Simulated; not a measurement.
# Mg on Cu(100): change of the work function, part 2 of 2

How does Mg on the hollow site change the work function of Cu(100) as the layer fills?

Plane-wave DFT, PBE, built-in PAW.

So far, work function, upper face (eV): step 2 (the clean slab) 4.57; step 3 (37 atoms, coverage 0.111 ML, cell 3x3) 3.61.

**4. Adsorbate added, k-mesh 6×6×1, coverage 0.25 ML (continued)**

Valence density in the ca plane at fractional y = 0.250, with atoms of Cu and Mg within 0.2 Å of it. It is the smooth field of the valence electrons, not physical close to the nuclei.

Ten steps, logarithmic in the rise over the least value, from '0' (0 e/Å³) to '9' (43 e/Å³), each cell a mean:
```
00011110000001111000000000000000000000000000
00134421000013442100000000000000000000000000
00269831000026983100000000000000000000000000
00279841000027984100000000000000000000000000
00157621000015762100000000000000000000000000
00012210000011221000000000000000000000000000
00001100011000110001000000000000000000000000
00011110000001111000000000000000000000000000
00134421000013441000000133100000000000000000
00269831000026983100000477300000000000000000
00279841000037984100000488400000000000000000
00157621000025762100000255200000000000000000
00012210000011221000000010000000000000000000
00001100011000110001000000000000000000000000
```
Columns run along c (16.0 Å, from fractional 0.29 to 0.92 of the cell), rows up along a (5.1 Å). Atoms in or near the plane, at fractional coordinates: Cu at (0.35, 0.25), Cu at (0.49, 0.25), Cu at (0.35, 0.75), Cu at (0.49, 0.75), Mg at (0.64, 0.25).

The relaxation took 5 steps and lowered the energy by 0.095 eV; the largest force on the free atoms ends at 0.0036 eV/Å.

By hand: a sheet of dipoles makes a step −p/(ε₀A) in the electron's potential. With e/ε₀ = 180.95 V·Å, p = 0.1939 e·Å and A = 26.06 Å², that is −180.95 × (0.1939) / 26.06 = -1.346 eV, and the two vacuum levels of the run differ by -1.346 eV.

The covered face has 3.17 eV, -1.40 eV against the clean one; the bare back face has moved by -0.06 eV, a measure of how thin the slab is.

**5. Adsorbate added, k-mesh 6×6×1, coverage 0.5 ML**

System of this step: Mg/Cu(100). The cell holds 18 atoms: 16 Cu and 2 Mg. Its edges and angles: a = 5.105 Å, b = 5.105 Å, c = 25.574 Å, α = 90.0°, β = 90.0°, γ = 90.0°. Vacuum lies along c.

Contents of input.yaml:

```yaml
crystal:
  lattice:
    - [5.1053109602, 0.0, 0.0]
    - [0.0, 5.1053109602, 0.0]
    - [0.0, 0.0, 25.5740669892]
  atoms:
    - { symbol: Cu, position: [0.25, 0.25, 0.3519189968] }
    - { symbol: Cu, position: [0.0, 0.0, 0.4224983068] }
    - { symbol: Cu, position: [0.25, 0.25, 0.4943026828] }
    - { symbol: Cu, position: [0.0, 0.0, 0.5637730383] }
    - { symbol: Cu, position: [0.25, 0.75, 0.3519189968] }
    - { symbol: Cu, position: [0.0, 0.5, 0.4224983068] }
    - { symbol: Cu, position: [0.25, 0.75, 0.4943026828] }
    - { symbol: Cu, position: [0.0, 0.5, 0.5637730383] }
    - { symbol: Cu, position: [0.75, 0.25, 0.3519189968] }
    - { symbol: Cu, position: [0.5, 0.0, 0.4224983068] }
    - { symbol: Cu, position: [0.75, 0.25, 0.4943026828] }
    - { symbol: Cu, position: [0.5, 0.0, 0.5637730383] }
    - { symbol: Cu, position: [0.75, 0.75, 0.3519189968] }
    - { symbol: Cu, position: [0.5, 0.5, 0.4224983068] }
    - { symbol: Cu, position: [0.75, 0.75, 0.4943026828] }
    - { symbol: Cu, position: [0.5, 0.5, 0.5637730383] }
    - { symbol: Mg, position: [0.25, 0.25, 0.6480810032] }
    - { symbol: Mg, position: [0.75, 0.75, 0.6480810032] }
kpoints:
  mp_grid: { grid: [6, 6, 1] }
hamiltonian:
  xc: pbe
scf:
  occupations: { method: fermi_dirac, width: 0.1 }
  convergence: { dr2_threshold: 1.0e-08 }
efield:
  axis: 3
  dipole_correction: true
  ramp_position: 0.97
  ramp_width: 0.06
relax:
  f_tol: 0.02
  max_steps: 60
  constraints: [{ sites: [0, 1, 4, 5, 8, 9, 12, 13] }]
output:
  dos: { projected: true, e_range: [-8, 4] }
  write_potential: true
  write_density: true
  volumetric_format: npy
  elf: true
```

Started as:

```sh
dft run input.yaml --threads 4 --pin off --max-ram 16384MiB --backend cpu --events-out ev --progress --plain --runs-dir out
```

Run time: 4.2 min. Hardware: 4 threads of Arm Neoverse V1, shared host; peak memory 3.3 GiB; 17 min of CPU time.

Step by step:

```tsv
step	energy less that of the first step (eV)	largest force component (eV/Å)
1	0.0000	0.4304
2	-0.0685	0.2179
3	-0.0905	0.0733
4	-0.0919	0.0293
5	-0.0922	0.0031
```

The run keeps the 16 symmetry operations that it works with, so distortions that break them were not tested.

The atoms that moved most (Å):

```tsv
atom	dx	dy	dz	length
Mg18	0.000	0.000	-0.127	0.127
Mg17	0.000	0.000	-0.127	0.127
Cu4	0.000	0.000	0.041	0.041
Cu8	0.000	0.000	0.041	0.041
Cu16	0.000	0.000	0.041	0.041
Cu12	0.000	0.000	0.041	0.041
Cu3	0.000	0.000	-0.010	0.010
Cu15	0.000	0.000	-0.010	0.010
```

Final coordinates:

```cif
data_structure
_symmetry_space_group_name_H-M 'P 1'
_symmetry_Int_Tables_number 1
_cell_length_a 5.1053
_cell_length_b 5.1053
_cell_length_c 25.5741
_cell_angle_alpha 90.000
_cell_angle_beta 90.000
_cell_angle_gamma 90.000
_cell_volume 666.57
loop_
_atom_site_label
_atom_site_type_symbol
_atom_site_fract_x
_atom_site_fract_y
_atom_site_fract_z
_atom_site_occupancy
Cu1 Cu 0.25000 0.25000 0.35192 1
Cu2 Cu 0.00000 0.00000 0.42250 1
Cu3 Cu 0.25000 0.25000 0.49392 1
Cu4 Cu 0.00000 0.00000 0.56538 1
Cu5 Cu 0.25000 0.75000 0.35192 1
Cu6 Cu 0.00000 0.50000 0.42250 1
Cu7 Cu 0.25000 0.75000 0.49422 1
Cu8 Cu 0.00000 0.50000 0.56538 1
Cu9 Cu 0.75000 0.25000 0.35192 1
Cu10 Cu 0.50000 0.00000 0.42250 1
Cu11 Cu 0.75000 0.25000 0.49422 1
Cu12 Cu 0.50000 0.00000 0.56538 1
Cu13 Cu 0.75000 0.75000 0.35192 1
Cu14 Cu 0.50000 0.50000 0.42250 1
Cu15 Cu 0.75000 0.75000 0.49392 1
Cu16 Cu 0.50000 0.50000 0.56538 1
Mg17 Mg 0.25000 0.25000 0.64313 1
Mg18 Mg 0.75000 0.75000 0.64313 1
```

Running mean over 1.805 Å of the planar mean; the ramp of the sawtooth is left out. The electron's electrostatic potential energy less the Fermi level by z:

```tsv
z (Å)	electron's electrostatic potential energy less the Fermi level (eV)
3.0	4.55
3.5	4.55
4.0	4.55
4.5	4.55
5.0	4.55
5.5	4.54
6.0	4.52
6.5	4.42
7.0	4.08
7.5	2.69
8.0	-1.44
8.5	-6.18
9.0	-8.28
9.5	-8.62
10.0	-8.71
10.5	-8.78
11.0	-8.74
11.5	-8.57
12.0	-8.57
12.5	-8.71
13.0	-8.68
13.5	-8.61
14.0	-8.66
14.5	-8.59
15.0	-7.03
15.5	-4.54
16.0	-3.34
16.5	-3.26
17.0	-2.40
17.5	0.0441
18.0	2.02
18.5	2.86
19.0	3.21
19.5	3.35
20.0	3.40
20.5	3.42
21.0	3.42
21.5	3.43
22.0	3.43
22.5	3.43
```

The relaxation took 5 steps and lowered the energy by 0.092 eV; the largest force on the free atoms ends at 0.0031 eV/Å.

The covered face has 3.43 eV, -1.14 eV against the clean one; the bare back face has moved by -0.03 eV, a measure of how thin the slab is.

**6. Work function against coverage**

This step: plane-wave DFT, PBE, built-in PAW; work function against coverage.

The runs are now put side by side.

Numbers from this step:

* work function of the clean face: 4.571 eV
* largest change of the work function: -1.396 eV

The work function of the covered face by coverage:

```tsv
coverage (adsorbates/nm²)	work function of the covered face (eV)
0.00	4.57
1.71	3.61
3.84	3.17
7.67	3.43
```

The dipole per adsorbate comes from the change of the cell's dipole. Coverage, by row:

```tsv
coverage (1/nm²)	coverage (ML)	work function (eV)	change (eV)	dipole per adsorbate, positive end outwards (debye)	mean height of the added atoms over the highest substrate atom (Å)
1.705	0.1111	3.614	-0.9569	1.382	1.904
3.837	0.25	3.175	-1.396	0.924	1.908
7.673	0.5	3.427	-1.144	0.386	1.988
```

**7. Results**

```yaml
work_function_of_the_clean_face: 4.57 eV
work_function_at_0p11_ml: 3.61 eV
work_function_at_0p25_ml: 3.17 eV
work_function_at_0p5_ml: 3.43 eV
dipole_per_adsorbate_at_0p11_ml_positive_end_outwards: 1.38 D
```

What this shows: Mg lowers the work function of Cu(100) at the lowest coverage, by 0.96 eV: the adsorbate layer has its positive end outwards. The dipole per adsorbate falls from 1.38 to 0.39 D as the layer fills. Neighbouring dipoles depolarise each other, and heights and bonding change with coverage too. The work function passes a minimum near 0.25 ML among the coverages run and rises again. The slab has 4 layers, at the tabulated experimental lattice constant, one starting site was run, and quantum-size effects of a slab this thin can reach one or two tenths of an eV.

[Logs are printed without paths, hosts, clocks, repeated set-up lines and the standing remarks that a program may print on its own settings, such as how far it seeks lower states.]

[Hosts, paths, dates, database ids (printed as entryN), source tags and the programs' standing remarks are cut or masked in the printed files.]

[Maps of the electrostatic potential energy from the program leave out the sawtooth potential of an applied field or a dipole correction, so their vacuum need not be flat; planar profiles and work functions include it.]
